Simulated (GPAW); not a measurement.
**Magnetic state of Cu/1 ML Cr on Cu(111), hcp site, 2 substrate layers from several starts**

A self-consistent run ends on one state, which hangs on the start. Several orders of Cu/1 ML Cr on Cu(111), hcp site, 2 substrate layers are started in GPAW and their energies compared.

Program: GPAW 26.7.0. Level of theory: PBE; plane waves with GPAW's PAW setups, scalar-relativistic. Results are calculated unless marked as measured.

Most raw output is cut from this account.

## (1) The starting structure

The cell holds 4 atoms: 3 Cu and 1 Cr. Cell: a = 2.556 Å, b = 2.556 Å, c = 20.266 Å, α = 90.0°, β = 90.0°, γ = 120.0°. pseudomorphic film on the substrate's lattice, hard-sphere layer spacings, unrelaxed, 14 A of vacuum. Vacuum lies along c.

The settings of this session are not all sound (see the inputs), so it shows what such settings give, not the properties of the crystal.

## (2) Order 1, typed as ferro +

Parallel moments need no larger cell; this start tests for a ferromagnetic state only.

order1.py reads:

```python
import json
import numpy as np
from ase import Atoms
from ase.parallel import paropen, parprint
from gpaw import GPAW

atoms = Atoms(['Cu', 'Cu', 'Cr', 'Cu'],
    cell=[[2.556191, 0.0, 0.0],
         [-1.278096, 2.213726, 0.0],
         [0.0, 0.0, 20.266028]],
    scaled_positions=[[0.0, 0.0, 0.345406],
         [0.666667, 0.333333, 0.448392],
         [0.0, 0.0, 0.551493],
         [0.666667, 0.333333, 0.654594]],
    pbc=True,
    magmoms=[0.0, 0.0, 2.5, 0.0])
atoms.calc = GPAW(mode={'name': 'pw', 'ecut': 280.0},
    xc='PBE',
    kpts={'size': (12, 12, 1), 'gamma': True},
    occupations={'name': 'fermi-dirac', 'width': 0.05},
    convergence={'density': 1e-05, 'energy': 1e-05},
    maxiter=200,
    symmetry={'tolerance': 1e-4},
    txt='order1.txt')
e = atoms.get_potential_energy(force_consistent=True)
res = {'free_energy': e, 'energy_sigma0': atoms.get_potential_energy(), 'fermi_energy': atoms.calc.get_fermi_level()}
res['moments'] = atoms.get_magnetic_moments().tolist()
res['total'] = atoms.get_magnetic_moment()
parprint('site moments (muB):', np.round(res['moments'], 3))
parprint(f"total moment: {res['total']:.3f} muB")
parprint(f'free energy: {e:.6f} eV')
atoms.calc.write('order1.gpw')
with paropen('results.json', 'w') as f:
    json.dump(res, f)
```

Started as:

```bash
OMP_NUM_THREADS=1 python3 order1.py > order1.log
```

The job ended after 60 s (1 MPI rank of Intel Xeon Platinum 8488C (Sapphire Rapids), shared host; peak memory 0.18 GiB).

Spin moment in the augmentation sphere by atom:

```
atom  spin moment in the augmentation sphere (μB)
 Cu1                                        0.001
 Cu2                                        0.003
 Cr3                                        0.275
 Cu4                                        0.021
```

Numbers from this step:

| Quantity | Value |
| --- | --- |
| magnetization | 0.3651 μB |
| final state | ferromagnetic |

After 33 cycles the largest moment stands at 0.275 μB.

## (3) Order 2, typed as antiferro q=(0,1/2,0) +-

Reversing part of the moments tests the sign of the couplings between them.

The cell is doubled to 8 atoms to hold this order. Its mesh is chosen so that both cells sample the same points.

order2.py reads:

```python
import json
import numpy as np
from ase import Atoms
from ase.parallel import paropen, parprint
from gpaw import GPAW

atoms = Atoms(['Cu', 'Cu', 'Cu', 'Cu', 'Cr', 'Cr', 'Cu', 'Cu'],
    cell=[[2.556191, 0.0, 0.0],
         [-2.556192, 4.427452, 0.0],
         [0.0, 0.0, 20.266028]],
    scaled_positions=[[0.0, 0.0, 0.345406],
         [0.0, 0.5, 0.345406],
         [0.666667, 0.1666665, 0.448392],
         [0.666667, 0.6666665, 0.448392],
         [0.0, 0.0, 0.551493],
         [0.0, 0.5, 0.551493],
         [0.666667, 0.1666665, 0.654594],
         [0.666667, 0.6666665, 0.654594]],
    pbc=True,
    magmoms=[0.0, 0.0, 0.0, 0.0, 2.5, -2.5, 0.0, 0.0])
atoms.calc = GPAW(mode={'name': 'pw', 'ecut': 280.0},
    xc='PBE',
    kpts={'size': (12, 6, 1), 'gamma': True},
    occupations={'name': 'fermi-dirac', 'width': 0.05},
    convergence={'density': 1e-05, 'energy': 1e-05},
    maxiter=200,
    symmetry={'tolerance': 1e-4},
    txt='order2.txt')
e = atoms.get_potential_energy(force_consistent=True)
res = {'free_energy': e, 'energy_sigma0': atoms.get_potential_energy(), 'fermi_energy': atoms.calc.get_fermi_level()}
res['moments'] = atoms.get_magnetic_moments().tolist()
res['total'] = atoms.get_magnetic_moment()
parprint('site moments (muB):', np.round(res['moments'], 3))
parprint(f"total moment: {res['total']:.3f} muB")
parprint(f'free energy: {e:.6f} eV')
atoms.calc.write('order2.gpw')
with paropen('results.json', 'w') as f:
    json.dump(res, f)
```

Started as:

```bash
OMP_NUM_THREADS=1 python3 order2.py > order2.log
```

The job ended after 4.7 min (1 MPI rank; peak memory 0.36 GiB).

Spin moment in the augmentation sphere by atom:

```
atom  spin moment in the augmentation sphere (μB)
 Cu1                                         0.00
 Cu2                                         0.00
 Cu3                                         0.01
 Cu4                                        -0.01
 Cr5                                         1.84
 Cr6                                        -1.84
 Cu7                                         0.00
 Cu8                                         0.00
```

Numbers from this step:

```
magnetization : 0 μB
final state   : antiferromagnetic
```

It lies 85.7 meV a seeded atom under the first start, and its largest moment is 1.84 μB against 0.275 μB.

## (4) Order 3, typed as no spin polarisation

A run without seeds gives the energy of the state without moments.

nospin.py reads:

```python
import json
import numpy as np
from ase import Atoms
from ase.parallel import paropen, parprint
from gpaw import GPAW

atoms = Atoms(['Cu', 'Cu', 'Cr', 'Cu'],
    cell=[[2.556191, 0.0, 0.0],
         [-1.278096, 2.213726, 0.0],
         [0.0, 0.0, 20.266028]],
    scaled_positions=[[0.0, 0.0, 0.345406],
         [0.666667, 0.333333, 0.448392],
         [0.0, 0.0, 0.551493],
         [0.666667, 0.333333, 0.654594]],
    pbc=True)
atoms.calc = GPAW(mode={'name': 'pw', 'ecut': 280.0},
    xc='PBE',
    kpts={'size': (12, 12, 1), 'gamma': True},
    occupations={'name': 'fermi-dirac', 'width': 0.05},
    convergence={'density': 1e-05, 'energy': 1e-05},
    maxiter=200,
    symmetry={'tolerance': 1e-4},
    txt='nospin.txt')
e = atoms.get_potential_energy(force_consistent=True)
res = {'free_energy': e, 'energy_sigma0': atoms.get_potential_energy(), 'fermi_energy': atoms.calc.get_fermi_level()}
parprint(f'free energy: {e:.6f} eV')
atoms.calc.write('nospin.gpw')
with paropen('results.json', 'w') as f:
    json.dump(res, f)
```

Started as:

```bash
OMP_NUM_THREADS=1 python3 nospin.py > nospin.log
```

Run time: 18 s. Hardware: 1 MPI rank; peak memory 0.16 GiB.

Numbers from this step:

- final state: non-magnetic (no spin polarisation)

It lies 1.00 meV a seeded atom over the first start.

## (5) Energies of the orders

These are free energies at a smearing of 0.05 eV, so its entropy term is in the differences. They are divided by the number of seeded atoms, so that cells of unlike size compare. Wavevectors q in the names are fractions of the reciprocal vectors of the first run's cell.

Orders:

```
                   start        final state  typed order kept  energy over the lowest (meV a seeded atom)  largest site moment (μB)  net moment (μB a primitive cell)  mesh matched  CPU time (s)
                 ferro +      ferromagnetic               yes                                       85.67                    0.2754                            0.3651           yes         59.55
antiferro q=(0,1/2,0) +-  antiferromagnetic               yes                                           0                     1.841                                 0           yes         283.9
    no spin polarisation       non-magnetic                 -                                       86.68                         0                                 0           yes         18.24
```

## (6) What came out

| Property | Result |
| --- | --- |
| lowest state found | antiferromagnetic (typed antiferro q=(0,1/2,0) +-) |
| largest site moment | 1.84 μB |
| next state | ferromagnetic, 85.7 meV a seeded atom higher |
| energy gained by spin polarisation | 86.7 meV a seeded atom |

**Reading.** The lowest state found is antiferromagnetic, reached from the start antiferro q=(0,1/2,0) +-, with moments up to 1.84 μB. The next state costs 86 meV a seeded atom. Only 3 starts are shown; other collinear patterns, canted and longer-period orders are not.

[Logs and program files are shortened in this print: banners, set-up blocks, solver, clock and traceback lines can be left out without a mark of their own.]

[Logs are printed without paths, hosts, clocks, repeated set-up lines and the standing remarks that a program may print on its own settings, such as how far it seeks lower states.]

[Hosts, paths, dates, database ids (printed as entryN), source tags and the programs' standing remarks are cut or masked in the printed files.]

[Where a cell is said to come from a database of computed structures, the database is the Materials Project.]
